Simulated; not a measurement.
# I(V) of Pt(111) / 4.0 Å vacuum / Zn(0001), part 2 of 2

How does Pt(111) / 4.0 Å vacuum / Zn(0001) conduct as the bias rises, and where does the voltage fall?

unnamed code; plane-wave DFT, LDA, PAW files; density and current solved under bias between two reservoirs (Landauer), atoms on ideal sites; PAW set soft_1.

So far. Step 2 (Current against voltage): The biased cycles converged, and the potential of a lead differs from one period to the next by at most 138 meV, more than the few hundredths of an eV wanted.

### 4. The same junction, with changed settings

The run is repeated with changed settings as a check of sensitivity.

This step: plane-wave DFT, LDA, PAW files; density and current solved under bias between two reservoirs (Landauer), atoms on ideal sites; changed: output.current_voltage.fermi_cutoff = 24, output.current_voltage.kmesh = [14, 14]; PAW set soft_1.

input.yaml reads:

```yaml
crystal:
  lattice:
    - [2.7731313745, 0.0, 0.0]
    - [-1.3865656872, 2.4016022183, 0.0]
    - [0.0, 0.0, 63.4813568461]
  atoms:
    - { symbol: Pt, position: [0.0, 0.0, 0.1102685946] }
    - { symbol: Pt, position: [0.3333333333, 0.6666666667, 0.1459365827] }
    - { symbol: Pt, position: [0.6666666667, 0.3333333333, 0.1816045709] }
    - { symbol: Pt, position: [0.0, 0.0, 0.2172725591] }
    - { symbol: Pt, position: [0.3333333333, 0.6666666667, 0.2529405473] }
    - { symbol: Pt, position: [0.6666666667, 0.3333333333, 0.2886085355] }
    - { symbol: Pt, position: [0.0, 0.0, 0.3242765236] }
    - { symbol: Pt, position: [0.3333333333, 0.6666666667, 0.3599445118] }
    - { symbol: Pt, position: [0.6666666667, 0.3333333333, 0.3956125] }
    - { symbol: Pt, position: [0.0, 0.0, 0.4312804882] }
    - { symbol: Pt, position: [0.3333333333, 0.6666666667, 0.4669484764] }
    - { symbol: Zn, position: [0.3333333333, 0.6666666667, 0.5299591018] }
    - { symbol: Zn, position: [0.6666666667, 0.3333333333, 0.5659363322] }
    - { symbol: Zn, position: [0.3333333333, 0.6666666667, 0.6019135626] }
    - { symbol: Zn, position: [0.6666666667, 0.3333333333, 0.6378907929] }
    - { symbol: Zn, position: [0.3333333333, 0.6666666667, 0.6738680233] }
    - { symbol: Zn, position: [0.6666666667, 0.3333333333, 0.7098452536] }
    - { symbol: Zn, position: [0.3333333333, 0.6666666667, 0.745822484] }
    - { symbol: Zn, position: [0.6666666667, 0.3333333333, 0.7817997144] }
    - { symbol: Zn, position: [0.3333333333, 0.6666666667, 0.8177769447] }
    - { symbol: Zn, position: [0.6666666667, 0.3333333333, 0.8537541751] }
    - { symbol: Zn, position: [0.3333333333, 0.6666666667, 0.8897314054] }
kpoints:
  mp_grid: { grid: [8, 8, 1] }
hamiltonian:
  xc: lda
  pseudopotentials: { kind: paw, paw: { folder: soft_1 }, xc_functional: pbe }
scf:
  occupations: { method: fermi_dirac, width: 0.1 }
  max_iter: 80
output:
  current_voltage:
    leads: [[4, 5], [15, 17]]
    bias: [0.8, -0.8, 1.6, -1.6]
    kmesh: [14, 14]
    de: 0.036
    electrode_ends: [10, 11]
    fermi_cutoff: 24
  write_potential: true
  write_density: true
  volumetric_format: npy
```

Command:

```
dft run input.yaml --threads 4 --pin off --max-ram 15360MiB --backend cpu --events-out ev --progress --plain --runs-dir out
```

Numbers of over 12 decimals in the logs are rounded to 6 here.

The log of the run:

```text
[...]
Crystal: 22 atoms, lattice volume = 422.783 Å³
Basis set: ecut = 420 eV, 8301 PW (Γ)
Bands: 198, of which v1, the nominal top of the filled ones, is band 165 counted from 1 (164 counted from 0)
Symmetry: 6 space group operations
[...]
k-points: 10 of 64 (time reversal used)
[...]
SCF iter   1: F=—  HF=-170421.514611 eV  |F-HF|=—  |Δ(HF+E_count)|=         —  Δρ=6.87e-2  dr2=3.96e1  ethr=3.10e-3  ⟨swp⟩=7.5  Hψ=9043  notcnv=0  defer=85
[...]
SCF iter  13: F=-170415.229137 eV  HF=-170415.229137 eV  |F-HF|=6.14e-8  |Δ(HF+E_count)|=   1.06e-8  Δρ=2.17e-6  dr2=6.11e-8  ethr=3.03e-11  ⟨swp⟩=15.2  Hψ=8810  notcnv=0
SCF 1 converged in 13 iterations: F = -170415.229137 eV  dr2 = 6.11e-8
[...]
bias +0 V, iteration  1: dr2 1.40e-1 eV, mean Fermi level 12.0385 eV
bias +0 V, iteration  2: dr2 1.49e-2 eV, mean Fermi level 12.0382 eV
bias +0 V, iteration  3: dr2 1.41e-3 eV, mean Fermi level 12.0416 eV
bias +0 V, iteration  4: dr2 2.69e-4 eV, mean Fermi level 12.0403 eV
bias +0 V, iteration  5: dr2 1.28e-4 eV, mean Fermi level 12.0407 eV
bias +0 V, iteration  6: dr2 3.45e-5 eV, mean Fermi level 12.0404 eV
bias +0 V, iteration  7: dr2 2.85e-6 eV, mean Fermi level 12.0404 eV
bias +0 V, iteration  8: dr2 1.42e-6 eV, mean Fermi level 12.0404 eV
bias +0 V, iteration  9: dr2 1.58e-7 eV, mean Fermi level 12.0404 eV
bias +0 V, iteration 10: dr2 2.51e-8 eV, mean Fermi level 12.0404 eV
bias +0.8 V, iteration  1: dr2 3.82e2 eV, mean Fermi level 11.7616 eV
bias +0.8 V, iteration  2: dr2 5.17e1 eV, mean Fermi level 11.9116 eV
bias +0.8 V, iteration  3: dr2 4.13e0 eV, mean Fermi level 12.0086 eV
bias +0.8 V, iteration  4: dr2 3.49e-1 eV, mean Fermi level 12.0267 eV
bias +0.8 V, iteration  5: dr2 1.12e-2 eV, mean Fermi level 12.0310 eV
bias +0.8 V, iteration  6: dr2 4.30e-4 eV, mean Fermi level 12.0309 eV
bias +0.8 V, iteration  7: dr2 1.28e-4 eV, mean Fermi level 12.0291 eV
bias +0.8 V, iteration  8: dr2 1.28e-5 eV, mean Fermi level 12.0297 eV
bias +0.8 V, iteration  9: dr2 2.60e-6 eV, mean Fermi level 12.0298 eV
bias +0.8 V, iteration 10: dr2 3.58e-7 eV, mean Fermi level 12.0297 eV
bias +0.8 V, iteration 11: dr2 4.39e-8 eV, mean Fermi level 12.0297 eV
bias -0.8 V, iteration  1: dr2 1.83e-1 eV, mean Fermi level 12.0515 eV
bias -0.8 V, iteration  2: dr2 8.37e-2 eV, mean Fermi level 12.0585 eV
bias -0.8 V, iteration  3: dr2 3.11e-3 eV, mean Fermi level 12.0541 eV
bias -0.8 V, iteration  4: dr2 3.65e-3 eV, mean Fermi level 12.0556 eV
bias -0.8 V, iteration  5: dr2 3.33e-4 eV, mean Fermi level 12.0544 eV
bias -0.8 V, iteration  6: dr2 3.38e-4 eV, mean Fermi level 12.0547 eV
bias -0.8 V, iteration  7: dr2 1.21e-4 eV, mean Fermi level 12.0546 eV
bias -0.8 V, iteration  8: dr2 2.81e-5 eV, mean Fermi level 12.0546 eV
bias -0.8 V, iteration  9: dr2 1.70e-5 eV, mean Fermi level 12.0545 eV
bias -0.8 V, iteration 10: dr2 7.22e-6 eV, mean Fermi level 12.0544 eV
bias -0.8 V, iteration 11: dr2 1.75e-6 eV, mean Fermi level 12.0544 eV
bias -0.8 V, iteration 12: dr2 3.07e-8 eV, mean Fermi level 12.0544 eV
bias +1.6 V, iteration  1: dr2 3.52e0 eV, mean Fermi level 12.0286 eV
bias +1.6 V, iteration  2: dr2 4.18e-1 eV, mean Fermi level 12.0273 eV
bias +1.6 V, iteration  3: dr2 6.53e-2 eV, mean Fermi level 12.0210 eV
bias +1.6 V, iteration  4: dr2 1.43e-2 eV, mean Fermi level 12.0209 eV
bias +1.6 V, iteration  5: dr2 1.73e-3 eV, mean Fermi level 12.0186 eV
bias +1.6 V, iteration  6: dr2 3.90e-4 eV, mean Fermi level 12.0188 eV
bias +1.6 V, iteration  7: dr2 9.01e-5 eV, mean Fermi level 12.0190 eV
[...]
bias +1.6 V, iteration 11: dr2 2.55e-7 eV, mean Fermi level 12.0191 eV
bias +1.6 V, iteration 12: dr2 7.11e-9 eV, mean Fermi level 12.0191 eV
bias -1.6 V, iteration  1: dr2 4.99e0 eV, mean Fermi level 12.0813 eV
bias -1.6 V, iteration  2: dr2 3.33e-1 eV, mean Fermi level 12.0720 eV
bias -1.6 V, iteration  3: dr2 8.14e-2 eV, mean Fermi level 12.0691 eV
bias -1.6 V, iteration  4: dr2 2.55e-3 eV, mean Fermi level 12.0657 eV
bias -1.6 V, iteration  5: dr2 1.50e-4 eV, mean Fermi level 12.0650 eV
bias -1.6 V, iteration  6: dr2 1.11e-3 eV, mean Fermi level 12.0639 eV
bias -1.6 V, iteration  7: dr2 1.23e-5 eV, mean Fermi level 12.0645 eV
bias -1.6 V, iteration  8: dr2 3.31e-6 eV, mean Fermi level 12.0645 eV
bias -1.6 V, iteration  9: dr2 4.93e-7 eV, mean Fermi level 12.0645 eV
bias -1.6 V, iteration 10: dr2 9.94e-8 eV, mean Fermi level 12.0645 eV
transmission: 92 of 912 steps passed
transmission: 183 of 912 steps passed
[...]
transmission: 936 of 936 steps passed
[...]
SCF converged after 13 iterations
Free energy (F): -170415.229137 eV
[...]
Internal energy: -170414.480920 eV  (E = F + TS)
E sigma→0 (E₀):  -170414.855029 eV
Entropy (-TS):   -0.748216 eV (-34.010 meV/atom)
Fermi energy:    12.032724 eV
[...]
--- Band table (eV; the first three rows and the last of 10) ---
  k-point 0: bands = [... 161 lower, 10.5829, 10.5829, 10.8153, 10.8153, 10.9101, 11.1252, 11.1252, 11.4647, ... 29 higher]
  k-point 1: bands = [... 161 lower, 10.5395, 10.5811, 10.6970, 10.7593, 10.8817, 11.0409, 11.1625, 11.4701, ... 29 higher]
  k-point 2: bands = [... 161 lower, 10.7933, 10.9524, 11.0744, 11.0904, 11.2530, 11.5334, 11.6492, 11.8439, ... 29 higher]
  k-point 9: bands = [... 161 lower, 11.9648, 12.0473, 12.0645, 12.0814, 12.8883, 13.1094, 13.4150, 13.7734, ... 29 higher]
--- Current–voltage curve ---
[...]
electrodes : end at 29.64 and 33.64 Å
  density    : 224 bands, filled at a thermal energy of 1.000e-1 eV; current at 300 K
[...]
-0.8    -9.3433e-6          -7.7583e-6           -9.3453e-6       1.4726e-9     -0.719          -1.28e-2          107.5   12
[...]
-1.6    -1.7695e-5          -1.6801e-5           -1.7696e-5      9.4579e-10     -1.460          -2.69e-2          115.0   10
  At 0 V the conductance is 1.6412e-5 S, 2.4643e14 S/m².
```

Wall time 15 min (4 threads of Arm Neoverse V1, shared host); peak memory 2.5 GiB; 50 min of CPU time.

Residual by cycle:

cycle, log10 residual and a bar from the least value:
```
        1        1.6 ##############################
        2        1.7 ##############################
        3        0.6 ##########################
        4        0.4 ##########################
        5       -0.4 #######################
        6       -2.2 #################
        8       -3.1 ##############
        9       -3.8 ###########
       10       -4.7 #########
       11       -5.5 ######
       12       -6.5 ##
       13       -7.2
```

The run finished with changed settings (output.current_voltage.fermi_cutoff = 24 and output.current_voltage.kmesh = [14, 14]); it serves as a test.

Side by side:

| quantity | this run | sound run | difference |
| --- | --- | --- | --- |
| conductance at 0 V (S/m²) | 2.464e14 | 2.263e14 | 2.0e13 |
| conductance at 0 V per cell (G₀) | 0.21182 | 0.19455 | 0.0173 |
| current at 0.8 V (A) | 1.480e-5 | 1.504e-5 | -2.4e-7 |
| current at -0.8 V (A) | -9.343e-6 | -9.618e-6 | 2.7e-7 |
| current at 1.6 V (A) | 3.189e-5 | 3.173e-5 | 1.6e-7 |
| current at -1.6 V (A) | -1.770e-5 | -1.771e-5 | 1.8e-8 |
| I/V at the lowest positive bias, per cell (G₀) | 0.23883 | 0.24268 | -0.00385 |

The two runs differ clearly in the conductance at 0 V: 2.5e14 S/m² against 2.3e14 S/m².

### 5. Summary of results

| Item | Value |
| --- | --- |
| conductance at 0 V | 2.3e14 S/m² |
| current density at -1.6 V | -2.66e14 A/m² |
| current density at -0.8 V | -1.44e14 A/m² |
| current density at 0.8 V | 2.26e14 A/m² |
| current density at 1.6 V | 4.76e14 A/m² |
| voltage drop at 1.6 V | 1.33 V |

What this shows: The junction passes 4.8e14 A/m² at 1.6 V and has a conductance of 2.3e14 S/m² at 0 V. With 0.19 G0 per surface cell the junction lies between tunnelling and contact. 83.2 % of the bias falls between the cuts in the two leads at 1.6 V, the rest at the reservoirs. From 0.8 to 1.6 V in size, I/V changes by a factor of 1.1 on the positive branch (near linear) and 0.92 on the negative one (near linear). At ±1.6 V the current is 1.8 times larger when the lower lead has the higher Fermi level, and the half mesh gives the same sense (1.8). The leads' potential fails to repeat by up to 138 meV, more than the few hundredths of an eV wanted. On every other k-point the current differs by up to 3.9 % (at -0.8 V), a sign, though no proof, that the mesh serves. Spin-orbit coupling is left out, which matters for Pt. Zn(0001) is stretched by 4.1 % in plane to fit Pt(111), at its own atomic volume.

[Logs are printed without paths, hosts, clocks, repeated set-up lines and the standing remarks that a program may print on its own settings, such as how far it seeks lower states.]

[Hosts, paths, dates, database ids (printed as entryN), source tags and the programs' standing remarks are cut or masked in the printed files.]
